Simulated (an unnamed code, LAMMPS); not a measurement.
# Amorphous Hg30S30 (60 atoms): atom by atom

Geometry: the frame at 212 fs of a trajectory (instantaneous temperature 469 K). Computed with the unnamed code: Kohn-Sham DFT, PBE, PAW (set soft_2, large core), plane waves; cutoff 420 eV, Γ point, gaussian smearing of 0.025 eV; density 7.35 g/cm³.

Extended XYZ; positions in Å, forces in eV/Å:

```xyz
60
Lattice="11.639 0.000 0.000 0.000 11.639 0.000 0.000 0.000 11.639" Properties=species:S:1:pos:R:3:forces:R:3 pbc="T T T"
Hg 8.499 10.995 6.155 0.015 0.058 0.203
Hg 10.993 3.874 4.959 -0.228 -0.154 -0.092
Hg 9.242 5.849 8.148 -0.526 -0.198 -0.076
Hg 11.156 7.146 10.586 -0.494 0.231 0.175
Hg 5.595 11.286 2.281 -0.277 -0.152 -0.279
Hg 10.715 8.729 5.418 -0.609 -0.141 0.012
Hg 0.869 0.088 4.102 -0.040 -0.142 -0.175
Hg 9.413 2.055 8.447 -0.264 0.788 0.008
Hg 3.950 3.023 4.082 0.536 0.136 0.087
Hg 9.331 9.664 2.178 0.141 -0.079 0.041
Hg 5.947 3.755 0.493 -0.378 0.090 -0.205
Hg 1.189 5.123 2.235 -0.080 0.194 -1.132
Hg 6.890 8.351 7.603 1.269 0.358 -1.556
Hg 1.658 8.931 1.396 0.532 -0.385 0.023
Hg 2.038 1.417 0.908 -0.164 0.563 -0.541
Hg 3.798 8.986 5.228 0.174 -0.478 -0.240
Hg 4.675 5.499 8.565 -0.103 -0.349 0.018
Hg 0.098 11.184 10.076 -0.671 0.466 0.562
Hg 7.173 0.227 10.269 0.758 0.037 0.891
Hg 1.141 3.836 8.804 -0.126 0.222 -0.117
Hg 6.889 7.880 11.254 -0.042 -0.023 0.381
Hg 4.692 0.768 6.333 -0.921 -0.364 0.224
Hg 4.996 7.149 2.303 -0.110 -0.249 -0.103
Hg 3.679 10.258 9.892 0.099 0.465 0.376
Hg 1.679 5.921 4.646 0.861 0.675 1.311
Hg 1.451 8.288 8.062 0.172 -0.465 0.221
Hg 7.108 5.351 5.425 -0.160 0.277 -1.471
Hg 7.870 2.109 4.087 0.742 0.208 -0.438
Hg 9.688 2.992 0.441 0.489 0.008 0.474
Hg 9.404 6.585 2.651 -0.157 0.048 -0.352
S 5.401 11.593 8.745 -0.872 -0.546 -0.636
S 0.380 2.006 10.761 -0.163 0.018 0.207
S 5.312 7.924 9.247 -0.654 -0.495 0.895
S 7.187 5.938 1.227 -0.145 0.567 -0.056
S 4.967 5.206 4.298 0.012 0.600 -0.031
S 11.359 2.565 7.037 0.650 0.339 0.047
S 9.731 6.015 5.044 -0.016 -0.092 -0.005
S 8.096 8.598 5.255 0.043 0.549 1.455
S 10.054 11.341 3.931 -0.375 -0.366 0.284
S 5.812 2.006 2.549 0.224 0.233 -0.305
S 9.337 11.286 8.795 -0.083 -0.573 -0.366
S 10.144 2.527 2.911 -0.968 0.201 0.172
S 1.634 6.233 9.681 0.019 -0.312 -0.478
S 3.339 11.025 0.722 0.153 -0.898 -0.151
S 6.950 1.450 6.329 0.935 0.039 -0.495
S 3.537 3.924 11.312 0.511 -0.711 -1.514
S 1.840 2.308 3.270 -0.653 -0.419 0.216
S 10.797 5.454 0.820 -0.002 -0.167 -0.069
S 1.559 10.796 7.998 0.033 -0.417 0.302
S 1.234 8.970 4.292 0.177 0.175 -0.452
S 7.361 10.234 0.602 0.037 -0.403 -0.309
S 3.189 7.051 6.703 -0.194 -0.199 -0.730
S 3.071 6.846 0.804 -0.489 0.250 0.585
S 11.186 9.454 0.218 -0.026 0.007 -0.028
S 7.791 2.742 10.628 0.061 -0.224 -0.456
S 7.378 4.447 7.531 0.298 -0.731 1.979
S 2.204 0.245 6.418 0.800 0.487 -0.540
S 5.623 9.213 3.576 -0.268 0.033 0.472
S 3.764 3.155 9.061 -0.049 1.172 1.628
S 9.686 8.111 8.598 0.566 0.239 0.149
```

The quench rate of 5 K/ps is many orders above laboratory rates, so the cell is likely richer in defects and strain than a real sample. The network of bonds at the start is that of the classical potential that made the cell. Only the Γ point is sampled, in a cell whose shortest periodic width is 12 Å.

The r.m.s. force component is 0.517 eV/Å; the longest force, 2.13 eV/Å, acts on S56. The energy lies 77.1 meV/atom below that of the first step of this run.

Run time: 22 min on 4 threads of Arm Neoverse V1, shared host (unnamed code, dynamics of 142 steps, PBE, HgS, 60 atoms, k-mesh 1×1×1, cutoff 420 eV).

[Logs are printed without paths, hosts, clocks, repeated set-up lines and the standing remarks that a program may print on its own settings, such as how far it seeks lower states.]

[Hosts, paths, dates, database ids (printed as entryN), source tags and the programs' standing remarks are cut or masked in the printed files.]
